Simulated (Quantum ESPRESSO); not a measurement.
# ordered Mg(1-x)Ca(x)O in the cubic cell: a series in the share x of Ca, part 4 of 6

Wanted: a table for ordered Mg(1-x)Ca(x)O in the cubic cell against the share x of Ca, and what can be fitted to it.

Quantum ESPRESSO 7.5; plane-wave DFT, LDA, GBRV ultrasoft pseudopotentials.

So far. Step 2 (Relaxing cell and ions, 0):  The last row is no step: it is a fresh SCF in the final cell with a new plane-wave basis, +3 meV from the row before.

### Step 5. Relaxing cell and ions, 0.25

System of this step: Mg(1-x)Ca(x)O, x = 1/4, cubic cell. Symmetry: Pm-3m, No. 221, cubic system. The conventional cell has a = 4.326 Å, b = 4.326 Å, c = 4.326 Å, α = 90.00°, β = 90.00°, γ = 90.00°. Nearest to Ca lie 6 O at 2.16 Å. Nearest to Mg lie 6 O at 2.16 Å. Nearest to O lie 2 Ca at 2.16 Å and 4 Mg at 2.16 Å. Nearest to O lie 6 Mg at 2.16 Å. Farther neighbours and most contacts between anions are not listed.

The input, m1.relax.in:

```
&control
  prefix = 'm1.relax'
  outdir = './out'
  pseudo_dir = './pseudo'
  nstep = 60
  forc_conv_thr = 0.0004
  calculation = 'vc-relax'
/
&system
  ibrav = 0
  nat = 8
  ntyp = 3
  ecutwfc = 50
  ecutrho = 250
  occupations = 'fixed'
/
&electrons
  conv_thr = 1e-10
  mixing_beta = 0.6
  electron_maxstep = 120
/
&ions
/
&cell
  cell_dofree = 'xyz'
  press_conv_thr = 0.3
/
ATOMIC_SPECIES
  Ca  40.0780  ca_lda_v1.uspp.F.UPF
  Mg  24.3050  mg_lda_v1.4.uspp.F.UPF
  O   15.9990  o_lda_v1.2.uspp.F.UPF
CELL_PARAMETERS angstrom
  4.32571000000000 0.00000000000000 0.00000000000000
  0.00000000000000 4.32571000000000 0.00000000000000
  0.00000000000000 0.00000000000000 4.32571000000000
ATOMIC_POSITIONS crystal
  Ca  0.000000000000 0.000000000000 0.000000000000
  Mg  0.500000000000 0.500000000000 0.000000000000
  Mg  0.500000000000 0.000000000000 0.500000000000
  Mg  0.000000000000 0.500000000000 0.500000000000
  O   0.500000000000 0.000000000000 0.000000000000
  O   0.000000000000 0.500000000000 0.000000000000
  O   0.000000000000 0.000000000000 0.500000000000
  O   0.500000000000 0.500000000000 0.500000000000
K_POINTS automatic
  4 4 4 0 0 0
```

Run with:

```sh
OMP_NUM_THREADS=1 mpirun -n 4 pw.x -nk 4 -in m1.relax.in > m1.relax.out
```

What it wrote:

```text
[banner, memory and clock lines left out]
Program PWSCF v.7.5 starts
[...]
Message from routine setup:
[...]
number of electrons       =        64.00
     number of Kohn-Sham states=           32
     kinetic-energy cutoff     =      50.0000  Ry
     charge density cutoff     =     250.0000  Ry
[...]
number of k points=    10
[...]
Dense  grid:    36377 G-vectors     FFT dimensions: (  45,  45,  45)
[...]
Starting wfcs are   41 randomized atomic wfcs
[...]
estimated scf accuracy    <       1.55586156 Ry
[...]
estimated scf accuracy    <       1.00529260 Ry
[...]
estimated scf accuracy    <       0.01257381 Ry
[...]
estimated scf accuracy    <       0.01114210 Ry
[...]
estimated scf accuracy    <       0.00152859 Ry
[...]
estimated scf accuracy    <       0.00070954 Ry
[...]
estimated scf accuracy    <       0.00000216 Ry
[...]
estimated scf accuracy    <       0.00000678 Ry
[...]
estimated scf accuracy    <       0.00000008 Ry
[...]
estimated scf accuracy    <       0.00000008 Ry
[...]
estimated scf accuracy    <          1.0E-10 Ry
[...]
estimated scf accuracy    <          3.9E-10 Ry
[...]
highest occupied level (ev):     8.1283
!    total energy              =    -580.30400546 Ry
     estimated scf accuracy    <          5.6E-11 Ry
[...]
one-electron contribution =    -285.13669892 Ry
     hartree contribution      =     164.84798046 Ry
     xc contribution           =     -90.90757296 Ry
     ewald contribution        =    -369.10771403 Ry
     convergence has been achieved in  13 iterations
[...]
Total force =     0.000000     Total SCF correction =     0.000000
[...]
estimated scf accuracy    <       0.00001058 Ry
[...]
estimated scf accuracy    <       0.00000698 Ry
[...]
estimated scf accuracy    <       0.00000037 Ry
[...]
estimated scf accuracy    <       0.00000005 Ry
[...]
estimated scf accuracy    <          4.0E-09 Ry
[...]
estimated scf accuracy    <          8.5E-10 Ry
[...]
estimated scf accuracy    <          1.8E-10 Ry
[...]
highest occupied level (ev):     7.9687
!    total energy              =    -580.30461393 Ry
     estimated scf accuracy    <          1.1E-11 Ry
[...]
one-electron contribution =    -287.36410858 Ry
     hartree contribution      =     165.56339445 Ry
     xc contribution           =     -90.85168438 Ry
     ewald contribution        =    -367.65221543 Ry
     convergence has been achieved in   8 iterations
[...]
Total force =     0.000000     Total SCF correction =     0.000000
[...]
estimated scf accuracy    <       0.00000047 Ry
[...]
estimated scf accuracy    <       0.00000029 Ry
[...]
estimated scf accuracy    <       0.00000002 Ry
[...]
estimated scf accuracy    <          1.9E-09 Ry
[...]
estimated scf accuracy    <          2.4E-10 Ry
[...]
estimated scf accuracy    <          3.5E-11 Ry
[...]
estimated scf accuracy    <          8.8E-12 Ry
[...]
highest occupied level (ev):     7.9347
!    total energy              =    -580.30463399 Ry
     estimated scf accuracy    <          2.7E-13 Ry
[...]
one-electron contribution =    -287.84181515 Ry
     hartree contribution      =     165.71717537 Ry
     xc contribution           =     -90.83976564 Ry
     ewald contribution        =    -367.34022856 Ry
     convergence has been achieved in   8 iterations
[...]
Total force =     0.000000     Total SCF correction =     0.000000
[...]
number of electrons       =        64.00
     number of Kohn-Sham states=           32
     kinetic-energy cutoff     =      50.0000  Ry
     charge density cutoff     =     250.0000  Ry
[...]
number of k points=    10
[...]
Dense  grid:    37121 G-vectors     FFT dimensions: (  45,  45,  45)
[...]
Starting wfcs are   41 randomized atomic wfcs
[...]
estimated scf accuracy    <       1.48034610 Ry
[...]
estimated scf accuracy    <       0.92526266 Ry
[...]
estimated scf accuracy    <       0.01143575 Ry
[...]
estimated scf accuracy    <       0.01135414 Ry
[...]
estimated scf accuracy    <       0.00174090 Ry
[...]
estimated scf accuracy    <       0.00079469 Ry
[...]
estimated scf accuracy    <       0.00000074 Ry
[...]
estimated scf accuracy    <       0.00000734 Ry
[...]
estimated scf accuracy    <       0.00000021 Ry
[...]
estimated scf accuracy    <       0.00000006 Ry
[...]
estimated scf accuracy    <          3.1E-10 Ry
[...]
estimated scf accuracy    <          8.4E-11 Ry
[...]
estimated scf accuracy    <          3.3E-12 Ry
[...]
highest occupied level (ev):     7.9347
!    total energy              =    -580.30477333 Ry
     estimated scf accuracy    <          4.5E-14 Ry
[...]
one-electron contribution =    -287.84185893 Ry
     hartree contribution      =     165.71707939 Ry
     xc contribution           =     -90.83976524 Ry
     ewald contribution        =    -367.34022856 Ry
     convergence has been achieved in  14 iterations
[...]
Total force =     0.000000     Total SCF correction =     0.000000
[...]
```

Elapsed: 28 s, on 4 MPI ranks of Intel Xeon Platinum 8375C at 2.90GHz (Ice Lake), shared host; peak memory 0.49 GiB; 1.9 min of CPU time.

Relaxation path:

```
step  energy less that of the first step (eV)  largest force (eV/Å)  volume (Å³)
   1                                   0.0000                0.0000        80.94
   2                                  -0.0083                0.0000        81.91
   3                                  -0.0086                0.0000        82.12
   4                                  -0.0104                0.0000        82.12
```

```
conventional cell, symmetrised  before  after  change
                         a (Å)   4.326  4.347  +0.5 %
                         b (Å)   4.326  4.347  +0.5 %
                         c (Å)   4.326  4.347  +0.5 %
              volume (Å³/atom)   10.12  10.26  +1.5 %
```

 The last row is no step: it is a fresh SCF in the final cell with a new plane-wave basis, -2 meV from the row before.

This step gave:

| Quantity | Value |
| --- | --- |
| free energy | -7895.4487 eV |
| valence top, on the run's zero | 7.935 eV |

### Step 6. Self-consistent run, 0.25

The input, m1.scf.in:

```
&control
  prefix = 'm1.scf'
  outdir = './out'
  pseudo_dir = './pseudo'
  calculation = 'scf'
  tprnfor = .true.
/
&system
  ibrav = 0
  nat = 8
  ntyp = 3
  ecutwfc = 40
  ecutrho = 200
  occupations = 'fixed'
  nbnd = 36
/
&electrons
  conv_thr = 1e-09
  mixing_beta = 0.6
  electron_maxstep = 120
/
ATOMIC_SPECIES
  Ca  40.0780  ca_lda_v1.uspp.F.UPF
  Mg  24.3050  mg_lda_v1.4.uspp.F.UPF
  O   15.9990  o_lda_v1.2.uspp.F.UPF
CELL_PARAMETERS angstrom
  4.34652348300000 0.00000000000000 0.00000000000000
  0.00000000000000 4.34652348300000 0.00000000000000
  0.00000000000000 0.00000000000000 4.34652348300000
ATOMIC_POSITIONS crystal
  Ca  0.000000000000 0.000000000000 0.000000000000
  Mg  0.500000000000 0.500000000000 0.000000000000
  Mg  0.500000000000 0.000000000000 0.500000000000
  Mg  0.000000000000 0.500000000000 0.500000000000
  O   0.500000000000 0.000000000000 0.000000000000
  O   0.000000000000 0.500000000000 0.000000000000
  O   0.000000000000 0.000000000000 0.500000000000
  O   0.500000000000 0.500000000000 0.500000000000
K_POINTS automatic
  6 6 6 0 0 0
```

Run with:

```sh
OMP_NUM_THREADS=1 mpirun -n 4 pw.x -nk 4 -in m1.scf.in > m1.scf.out
```

What it wrote:

```text
[banner, memory and clock lines left out]
Program PWSCF v.7.5 starts
[...]
Message from routine setup:
[...]
number of electrons       =        64.00
     number of Kohn-Sham states=           36
     kinetic-energy cutoff     =      40.0000  Ry
     charge density cutoff     =     200.0000  Ry
[...]
number of k points=    20
[...]
Dense  grid:    26529 G-vectors     FFT dimensions: (  40,  40,  40)
[...]
Starting wfcs are   41 randomized atomic wfcs
[...]
estimated scf accuracy    <       1.54746594 Ry
[...]
estimated scf accuracy    <       0.99273062 Ry
[...]
estimated scf accuracy    <       0.01216923 Ry
[...]
estimated scf accuracy    <       0.00680530 Ry
[...]
estimated scf accuracy    <       0.00141118 Ry
[...]
estimated scf accuracy    <       0.00008297 Ry
[...]
estimated scf accuracy    <       0.00000412 Ry
[...]
estimated scf accuracy    <       0.00000121 Ry
[...]
estimated scf accuracy    <       0.00000004 Ry
[...]
estimated scf accuracy    <          7.6E-09 Ry
[...]
highest occupied, lowest unoccupied level (ev):     7.9351   11.7122
!    total energy              =    -580.30283096 Ry
     estimated scf accuracy    <          1.1E-10 Ry
[...]
one-electron contribution =    -287.84591342 Ry
     hartree contribution      =     165.72401471 Ry
     xc contribution           =     -90.84070370 Ry
     ewald contribution        =    -367.34022855 Ry
     convergence has been achieved in  11 iterations
[...]
Total force =     0.000000     Total SCF correction =     0.000000
[...]
```

The job ended after 8.1 s (4 MPI ranks; peak memory 0.39 GiB; 32 s of CPU time).

Numbers from this step:

| Quantity | Value |
| --- | --- |
| free energy | -7895.4222 eV |
| conduction bottom, on the run's zero | 11.71 eV |
| gap by band count | 3.777 eV |

### Step 7. Complex band structure, 0.25

The input, m1.cbs.in:

```
&inputcond
  outdir = './out'
  prefixl = 'm1.scf'
  band_file = 'm1.cbs'
  ikind = 0
  ewind = 4.0
  epsproj = 1e-05
  nz1 = 7
  energy0 = 6.4
  denergy = -0.2
/
3
  0.00000000 0.00000000 1.00000000
  0.50000000 0.00000000 1.00000000
  0.50000000 0.50000000 1.00000000
38
```

Run with:

```sh
OMP_NUM_THREADS=1 mpirun -n 4 pwcond.x -in m1.cbs.in > m1.cbs.out
```

What it wrote:

```text
[banner, memory and clock lines left out]
Program PWCOND v.7.5 starts

          URL

     ./out/m1.scf.save/

     IMPORTANT: XC functional enforced from input :
     Exchange-correlation= PZ
                           (   1   1   0   0   0   0   0)
     Any further DFT definition will be discarded
     Please, verify this is what you really want

     Check: negative core charge=   -0.000003
     Reading collected, re-writing distributed wavefunctions

===== INPUT FILE containing the left lead =====

     GEOMETRY:

     lattice parameter (alat)  =       8.2137  a.u.
[...]
0.4267039  -0.0000000  -1.0000000
   0.4267039  -0.0000000  -1.0000000
 Left moving states:
   k1(2pi/a)   k2(2pi/a)   E-Ef (eV)
   0.0937096   0.0000000  -1.0000000
   0.0937096   0.0000000  -1.0000000
   0.2037706   0.0000000  -1.0000000
  -0.4267039   0.0000000  -1.0000000
  -0.4267039   0.0000000  -1.0000000

Note: The following floating-point exceptions are signalling: IEEE_UNDERFLOW_FLAG IEEE_DENORMAL
Note: The following floating-point exceptions are signalling: IEEE_UNDERFLOW_FLAG IEEE_DENORMAL
Note: The following floating-point exceptions are signalling: IEEE_UNDERFLOW_FLAG IEEE_DENORMAL
Note: The following floating-point exceptions are signalling: IEEE_UNDERFLOW_FLAG IEEE_DENORMAL
```

It took 2.5 min on 4 MPI ranks; peak memory 0.35 GiB.

K across = (0, 0) in the cell's reciprocal vectors; values within 0.0025 1/Å of each other count once, columns are sorted by size at each energy, a dash where no further value was kept. Table of Im kz of the slowest decaying states by energy, zero at the highest filled level of the SCF mesh:

```
energy (eV)  decay 1 (Å⁻¹)  decay 2 (Å⁻¹)  decay 3 (Å⁻¹)
      -1.00          0.459          0.742           0.87
      -0.80          0.149          0.251          0.499
      -0.60          0.227          0.354           0.53
      -0.40          0.277          0.413          0.512
      -0.20           0.16          0.315          0.456
       0.00          0.014          0.345          0.496
       0.20          0.127          0.362          0.368
       0.40          0.174          0.388          0.437
       0.60          0.206          0.404          0.472
       0.80          0.231          0.418          0.491
       1.00           0.25          0.429          0.503
       1.20          0.264          0.438          0.511
       1.40          0.275          0.446          0.517
       1.60          0.282          0.453          0.519
       1.80          0.286          0.458           0.52
       2.00          0.286          0.463          0.519
       2.20          0.283          0.467          0.517
       2.40          0.277          0.471          0.513
       2.60          0.267          0.474          0.508
       2.80          0.253          0.477          0.501
       3.00          0.233          0.479          0.494
       3.20          0.208          0.481          0.485
       3.40          0.173          0.474          0.483
       3.60          0.122          0.462          0.484
       3.80          0.449          0.485          0.626
       4.00          0.434          0.486          0.618
       4.20          0.417          0.486           0.61
       4.40          0.398          0.485            0.6
       4.60          0.377          0.484           0.59
       4.80          0.353          0.483          0.579
       5.00          0.326          0.481          0.567
       5.20          0.294          0.478          0.554
       5.40          0.257          0.475          0.487
       5.60           0.21            0.4          0.471
       5.80          0.145          0.279          0.466
       6.00           0.46           0.49          0.617
       6.20          0.452          0.471          0.601
       6.40          0.443           0.45          0.585
```

### Step 8. Variable-cell relaxation, 0.75

System of this step: Mg(1-x)Ca(x)O, x = 3/4, cubic cell. Symmetry: Pm-3m, No. 221, cubic system. The conventional cell has a = 4.610 Å, b = 4.610 Å, c = 4.610 Å, α = 90.00°, β = 90.00°, γ = 90.00°. Nearest to Ca lie 6 O at 2.31 Å. Nearest to Mg lie 6 O at 2.31 Å. Nearest to O lie 6 Ca at 2.31 Å. Nearest to O lie 4 Ca at 2.31 Å and 2 Mg at 2.31 Å. Farther neighbours and most contacts between anions are not listed.

The input, m2.relax.in:

```
&control
  prefix = 'm2.relax'
  outdir = './out'
  pseudo_dir = './pseudo'
  nstep = 60
  forc_conv_thr = 0.0004
  calculation = 'vc-relax'
/
&system
  ibrav = 0
  nat = 8
  ntyp = 3
  ecutwfc = 50
  ecutrho = 250
  occupations = 'fixed'
/
&electrons
  conv_thr = 1e-10
  mixing_beta = 0.6
  electron_maxstep = 120
/
&ions
/
&cell
  cell_dofree = 'xyz'
  press_conv_thr = 0.3
/
ATOMIC_SPECIES
  Ca  40.0780  ca_lda_v1.uspp.F.UPF
  Mg  24.3050  mg_lda_v1.4.uspp.F.UPF
  O   15.9990  o_lda_v1.2.uspp.F.UPF
CELL_PARAMETERS angstrom
  4.61049000000000 0.00000000000000 0.00000000000000
  0.00000000000000 4.61049000000000 0.00000000000000
  0.00000000000000 0.00000000000000 4.61049000000000
ATOMIC_POSITIONS crystal
  Ca  0.000000000000 0.000000000000 0.000000000000
  Ca  0.500000000000 0.500000000000 0.000000000000
  Ca  0.500000000000 0.000000000000 0.500000000000
  Mg  0.000000000000 0.500000000000 0.500000000000
  O   0.500000000000 0.000000000000 0.000000000000
  O   0.000000000000 0.500000000000 0.000000000000
  O   0.000000000000 0.000000000000 0.500000000000
  O   0.500000000000 0.500000000000 0.500000000000
K_POINTS automatic
  4 4 4 0 0 0
```

Run with:

```sh
OMP_NUM_THREADS=1 mpirun -n 4 pw.x -nk 4 -in m2.relax.in > m2.relax.out
```

What it wrote:

```text
[banner, memory and clock lines left out]
Program PWSCF v.7.5 starts
[...]
Message from routine setup:
[...]
number of electrons       =        64.00
     number of Kohn-Sham states=           32
     kinetic-energy cutoff     =      50.0000  Ry
     charge density cutoff     =     250.0000  Ry
[...]
number of k points=    10
[...]
Dense  grid:    43867 G-vectors     FFT dimensions: (  48,  48,  48)
[...]
Starting wfcs are   51 randomized atomic wfcs
[...]
estimated scf accuracy    <       1.73941403 Ry
[...]
estimated scf accuracy    <       2.09776364 Ry
[...]
estimated scf accuracy    <       0.01924557 Ry
[...]
estimated scf accuracy    <       0.04791901 Ry
[...]
estimated scf accuracy    <       0.00974507 Ry
[...]
estimated scf accuracy    <       0.00353935 Ry
[...]
estimated scf accuracy    <       0.00001999 Ry
[...]
estimated scf accuracy    <       0.00008495 Ry
[...]
estimated scf accuracy    <       0.00001032 Ry
[...]
estimated scf accuracy    <       0.00000026 Ry
[...]
estimated scf accuracy    <       0.00000068 Ry
[...]
estimated scf accuracy    <       0.00000005 Ry
[...]
estimated scf accuracy    <          1.7E-09 Ry
[...]
estimated scf accuracy    <          3.3E-10 Ry
[...]
highest occupied level (ev):     7.8842
!    total energy              =    -480.10287633 Ry
     estimated scf accuracy    <          3.5E-11 Ry
[...]
one-electron contribution =    -162.47924234 Ry
     hartree contribution      =     110.02487983 Ry
     xc contribution           =     -81.33978532 Ry
     ewald contribution        =    -346.30872850 Ry
     convergence has been achieved in  15 iterations
[...]
Total force =     0.000000     Total SCF correction =     0.000000
[...]
estimated scf accuracy    <       0.00000003 Ry
[...]
estimated scf accuracy    <       0.00000001 Ry
[...]
estimated scf accuracy    <          1.1E-09 Ry
[...]
estimated scf accuracy    <          2.1E-10 Ry
[...]
highest occupied level (ev):     7.8926
!    total energy              =    -480.10287912 Ry
     estimated scf accuracy    <          1.3E-11 Ry
[...]
one-electron contribution =    -162.35893229 Ry
     hartree contribution      =     109.98843256 Ry
     xc contribution           =     -81.34316259 Ry
     ewald contribution        =    -346.38921680 Ry
     convergence has been achieved in   5 iterations
[...]
Total force =     0.000000     Total SCF correction =     0.000000
[...]
estimated scf accuracy    <          5.6E-09 Ry
[...]
estimated scf accuracy    <          3.1E-09 Ry
[...]
estimated scf accuracy    <          1.2E-10 Ry
[...]
estimated scf accuracy    <          3.9E-11 Ry
[...]
estimated scf accuracy    <          4.9E-12 Ry
[...]
highest occupied level (ev):     7.8962
!    total energy              =    -480.10287940 Ry
     estimated scf accuracy    <          8.6E-13 Ry
[...]
one-electron contribution =    -162.30673019 Ry
     hartree contribution      =     109.97260678 Ry
     xc contribution           =     -81.34462331 Ry
     ewald contribution        =    -346.42413269 Ry
     convergence has been achieved in   6 iterations
[...]
Total force =     0.000000     Total SCF correction =     0.000000
[...]
number of electrons       =        64.00
     number of Kohn-Sham states=           32
     kinetic-energy cutoff     =      50.0000  Ry
     charge density cutoff     =     250.0000  Ry
[...]
number of k points=    10
[...]
Dense  grid:    43867 G-vectors     FFT dimensions: (  48,  48,  48)
[...]
Starting wfcs are   51 randomized atomic wfcs
[...]
estimated scf accuracy    <       1.67143890 Ry
[...]
estimated scf accuracy    <       1.96958258 Ry
[...]
estimated scf accuracy    <       0.01673754 Ry
[...]
estimated scf accuracy    <       0.04494499 Ry
[...]
estimated scf accuracy    <       0.01034099 Ry
[...]
estimated scf accuracy    <       0.00292793 Ry
[...]
estimated scf accuracy    <       0.00002815 Ry
[...]
estimated scf accuracy    <       0.00007662 Ry
[...]
estimated scf accuracy    <       0.00001025 Ry
[...]
estimated scf accuracy    <       0.00000230 Ry
[...]
estimated scf accuracy    <       0.00000058 Ry
[...]
estimated scf accuracy    <       0.00000006 Ry
[...]
estimated scf accuracy    <          3.0E-09 Ry
[...]
estimated scf accuracy    <          3.3E-10 Ry
[...]
estimated scf accuracy    <          3.9E-10 Ry
[...]
estimated scf accuracy    <          1.3E-10 Ry
[...]
estimated scf accuracy    <          9.0E-12 Ry
[...]
highest occupied level (ev):     7.8962
!    total energy              =    -480.10285947 Ry
     estimated scf accuracy    <          5.3E-13 Ry
[...]
one-electron contribution =    -162.30670838 Ry
     hartree contribution      =     109.97260210 Ry
     xc contribution           =     -81.34462049 Ry
     ewald contribution        =    -346.42413269 Ry
     convergence has been achieved in  18 iterations
[...]
Total force =     0.000000     Total SCF correction =     0.000000
[...]
```

Elapsed: 33 s, on 4 MPI ranks; peak memory 0.53 GiB.

Little changed from the start: no atom moved by 0.005 Å and no cell edge by 0.1 %.

 The last row is no step: it is a fresh SCF in the final cell with a new plane-wave basis, +0 meV from the row before.

Read from the output:

- free energy: -6532.1322 eV
- valence top, on the run's zero: 7.896 eV

(Continued in part 5 of 6.)

[Logs are printed without paths, hosts, clocks, repeated set-up lines and the standing remarks that a program may print on its own settings, such as how far it seeks lower states.]

[Hosts, paths, dates, database ids (printed as entryN), source tags and the programs' standing remarks are cut or masked in the printed files.]

[Maps of the electrostatic potential energy from the unnamed code leave out the sawtooth potential of an applied field or a dipole correction, so their vacuum need not be flat; planar profiles and work functions include it.]
